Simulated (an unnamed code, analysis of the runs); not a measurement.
# Scatterers in a linear Au chain, part 2 of 2

Aim: how strongly do single defects scatter electrons in this chain?

unnamed code; DFT PBE, plane waves, PAW; relaxation of a chain's period (the session's first sound run).

So far, transmission at the energy nearest the Fermi level, one spin: step 4 (the open system) 0.991.

### 7. Transmission

This step: DFT PBE, plane waves, PAW; transmission of a junction in a chain (unnamed code).

The transmission is computed for this geometry in the same way.

input.yaml reads:

```yaml
crystal:
  lattice:
    - [7.5, 0.0, 0.0]
    - [0.0, 7.5, 0.0]
    - [0.0, 0.0, 33.0536966863]
  atoms:
    - { symbol: Au, position: [0.5, 0.5, 0.0] }
    - { symbol: Au, position: [0.5, 0.5, 0.078095994] }
    - { symbol: Au, position: [0.5, 0.5, 0.156191987] }
    - { symbol: Au, position: [0.5, 0.5, 0.234287981] }
    - { symbol: Au, position: [0.5, 0.5, 0.3142483145] }
    - { symbol: Ga, position: [0.5, 0.5, 0.3866155525] }
    - { symbol: Au, position: [0.5, 0.5, 0.4601825667] }
    - { symbol: Au, position: [0.5, 0.5, 0.5416009539] }
    - { symbol: Ga, position: [0.5, 0.5, 0.6152022166] }
    - { symbol: Au, position: [0.5, 0.5, 0.687616026] }
    - { symbol: Au, position: [0.5, 0.5, 0.765712019] }
    - { symbol: Au, position: [0.5, 0.5, 0.843808013] }
    - { symbol: Au, position: [0.5, 0.5, 0.921904006] }
kpoints:
  mp_grid: { grid: [1, 1, 4] }
scf:
  occupations: { method: fermi_dirac, width: 0.05 }
hamiltonian:
  xc: pbe
output:
  transmission:
    e_range: [-2, 2]
    de: 0.035
    kmesh: [1, 1]
    reduced_basis: true
    leads: [[12, 0]]
  dos: { projected: true, e_range: [-4, 3] }
  write_potential: true
  write_density: true
  volumetric_format: npy
```

Command:

```bash
$ dft run input.yaml --threads 4 --pin off --max-ram 8192MiB --backend cpu --events-out ev --progress --plain --runs-dir out
```

Wall time 60 s (4 threads of Intel Xeon 6975P-C (Granite Rapids), shared host); peak memory 3.1 GiB; 3.2 min of CPU time.

This step gave:

```yaml
energy_at_zero_smearing: -152194.2784 eV
transmission_at_the_energy_nearest_the_fermi_level_one_spin: 0.9994
channels_at_the_energy_nearest_the_fermi_level_one_spin: 3
step_of_the_lead_s_hamiltonian: 62 meV
conductance_of_the_junction: 0.9992 G₀
```

Table of transmission, one spin by energy, zero at the Fermi level:

```
energy (eV)  transmission, one spin
     -2.000                   0.654
     -1.895                   0.184
     -1.790                   0.639
     -1.685                 0.00166
     -1.615                  3.2e-4
     -1.510                  0.0203
     -1.440                   0.941
     -1.405                   0.622
     -1.300                   0.262
     -1.195                   0.300
     -1.090                   0.569
     -0.985                   0.997
     -0.915                   0.984
     -0.810                   0.970
     -0.705                   0.968
     -0.600                   0.973
     -0.495                   0.980
     -0.390                   0.986
     -0.285                   0.990
     -0.215                   0.992
     -0.110                   0.996
     -0.005                   0.999
      0.100                   1.000
      0.135                   1.000
      0.205                   1.000
      0.310                   0.998
      0.415                   0.994
      0.485                   0.990
      0.590                   0.982
      0.695                   0.969
      0.800                   0.953
      0.905                   0.933
      1.010                   0.910
      1.115                   0.884
      1.185                   0.865
      1.290                   0.835
      1.395                   0.804
      1.500                   0.771
      1.605                   0.739
      1.710                   0.707
      1.815                   0.675
      1.885                   0.655
```

The open channels of the lead, one spin by energy, zero at the Fermi level:

```
energy (eV)  open channels of the lead, one spin
      -2.00                                    3
      -1.90                                    3
      -1.79                                    3
      -1.69                                    3
      -1.58                                    3
      -1.48                                    3
      -1.37                                    5
      -1.23                                    5
      -1.12                                    5
      -1.02                                    6
      -0.92                                    6
      -0.81                                    4
      -0.70                                    4
      -0.60                                    4
      -0.49                                    4
      -0.39                                    4
      -0.28                                    4
      -0.18                                    4
      -0.07                                    3
      -0.01                                    3
       0.07                                    1
       0.17                                    1
       0.28                                    1
       0.38                                    1
       0.48                                    1
       0.59                                    1
       0.69                                    1
       0.80                                    1
       0.91                                    1
       1.01                                    1
       1.11                                    1
       1.22                                    1
       1.36                                    1
       1.47                                    1
       1.57                                    1
       1.68                                    1
       1.78                                    1
       1.89                                    1
       1.99                                    1
```

Projected DOS an atom over height of the atomic layer and energy from the Fermi level. Layers: Au Au Au Au Au Ga Au Au Ga Au Au Au Au (hydrogen named only where alone); broadened by a Gaussian of 0.15 eV, since few k-points sample the long cell.

Ten even steps from '0' (0.1 states/eV) to '9' (12.0 states/eV), each cell a mean:
```
0000000000000
0000000000000
0000000000000
0000000000000
0000000000000
0000000000000
3221000000012
1222000000122
2332000000233
6555000000455
7558000000855
3435100001634
0202101101212
1011302203110
1011807708110
0120409904021
2210103300012
1101300002001
0001401105100
0000003301000
0000001100000
0000000000000
```
Columns: height of the atomic layer (Å) from 0 to 30.5 (not evenly spaced); rows upwards: energy from the Fermi level (eV) from -3.98 to 1.47.

The conductance is 0.999 G₀, with 3 channels a spin open in the lead. The lead's Hamiltonian steps by 62.0 meV, which the program calls too much for a lead.

### 8. Landauer integrals

This step: Landauer integrals over the computed T(E), interpolated linearly between its energies (analysis of the runs above).

Numbers from this step:

| Property | Result |
| --- | --- |
| conductance at 300 K, interpolated from T(E) | 0.9992 G₀ |
| thermopower at 300 K | -0.09032 μV/K |
| Lorenz number over L0 | 0.9987 |

T(E) held rigid; rough near sharp steps of T(E). Conductance at 300 K against shift of the leads' level:

```
shift of the leads' level (eV)  conductance at 300 K (G₀)
                         -1.65                     0.0131
                         -1.55                     0.0413
                         -1.40                      0.523
                         -1.30                      0.293
                         -1.20                      0.318
                         -1.10                      0.587
                         -0.95                      0.983
                         -0.85                      0.975
                         -0.75                      0.968
                         -0.65                      0.970
                         -0.50                      0.979
                         -0.40                      0.985
                         -0.30                      0.989
                         -0.15                      0.995
                         -0.05                      0.998
                          0.05                      1.000
                          0.15                      1.000
                          0.30                      0.998
                          0.40                      0.995
                          0.50                      0.989
                          0.65                      0.975
                          0.75                      0.961
                          0.85                      0.944
                          0.95                      0.923
                          1.10                      0.887
                          1.20                      0.860
                          1.30                      0.832
                          1.40                      0.802
                          1.55                      0.756
                          1.65                      0.725
```

T(E) held rigid; rough near sharp steps of T(E). Thermopower at 300 K against shift of the leads' level:

shift of the leads' level (eV), thermopower at 300 K (μV/K) and a bar from the least value:
```
     -1.6       -230 
     -1.4         19 ##############################
     -1.2        -29 ########################
     -1.0        -12 ##########################
     -0.8          0 ############################
     -0.6          0 ############################
     -0.4          0 ############################
     -0.2          0 ############################
      0.0          0 ############################
      0.2          0 ############################
      0.4          0 ############################
      0.6          1 ############################
      0.8          1 ############################
      1.0          2 ############################
      1.2          2 ############################
      1.4          3 ############################
      1.6          3 ############################
```

The two levels move by half the bias each and T(E) is held rigid. The current from the zero-bias T(E) by bias:

```
bias (V)  current from the zero-bias T(E) (μA)
   0.000                                     0
   0.100                                  7.74
   0.200                                  15.5
   0.300                                  23.2
   0.400                                  30.9
   0.500                                  38.6
   0.600                                  46.3
   0.700                                  54.0
   0.800                                  61.7
   0.900                                  69.4
   1.000                                  77.0
   1.100                                  84.6
   1.200                                  92.2
   1.300                                  99.8
   1.400                                   107
   1.500                                   115
   1.600                                   122
   1.700                                   130
   1.800                                   137
   1.900                                   145
   2.000                                   152
```

The thermopower is -0.0903 μV/K. The Lorenz ratio is 1.00, where the Wiedemann-Franz law gives 1. Moving the level by up to 0.1 eV either way gives -0.29 to -0.0092 μV/K.

### 9. Outcome

```json
{
  "conductance of the perfect wire": "1.41 G₀",
  "conductance, one atom moved sideways, not relaxed": "0.993 G₀",
  "thermopower, one atom moved sideways, not relaxed": "0.215 μV/K",
  "conductance, two Au replaced by Ga, 3 periods apart": "0.999 G₀",
  "thermopower, two Au replaced by Ga, 3 periods apart": "-0.0903 μV/K"
}
```

In words: Summed over the computed window, 54 % of the lead's open channels pass the defect; the conductance at 300 K is 0.993 G₀. With one atom moved sideways, not relaxed, 75 % of the conductance of that run's own lead (1.33 G₀) is left. With two Au replaced by Ga, 3 periods apart, 38 % of the conductance of that run's own lead (2.61 G₀) is left, but 71 % of the perfect wire's own run (1.41 G₀): the two leads differ, so the share is not well defined. Transport is coherent and elastic here: the atoms are frozen, so scattering by vibrations plays no part. In 1 junction run the lead taken from the cell conducts 2.61 G₀ against 1.41 G₀ for the perfect chain's own run, a sign of another magnetic state or a shifted level there. The free region is short: held atoms still bear up to 0.5 eV/Å after a relaxation, and in that cell it isn't centred on the defect. Spin-orbit coupling is left out, which matters for the bands of heavy atoms. In 1 run the program finds the step of the lead's Hamiltonian too large, so longer leads may change the transmission. One term of the program's error estimate for a conductance, of a junction or of the perfect wire, reaches 31 % in this session. A cell with an odd number of electrons ran without spin; a level of the scatterer near the Fermi level could split if spin were allowed. Conductances of a perfect chain off the multiples of half a G0 come from band edges within the thermal window; the square box also splits pairs of bands that an isolated chain keeps degenerate, which moves such edges. The lead's cell of one atom keeps the chain straight and evenly spaced; a zigzag or dimerised form may lie lower.

[Logs are printed without paths, hosts, clocks, repeated set-up lines and the standing remarks that a program may print on its own settings, such as how far it seeks lower states.]

[Hosts, paths, dates, database ids (printed as entryN), source tags and the programs' standing remarks are cut or masked in the printed files.]
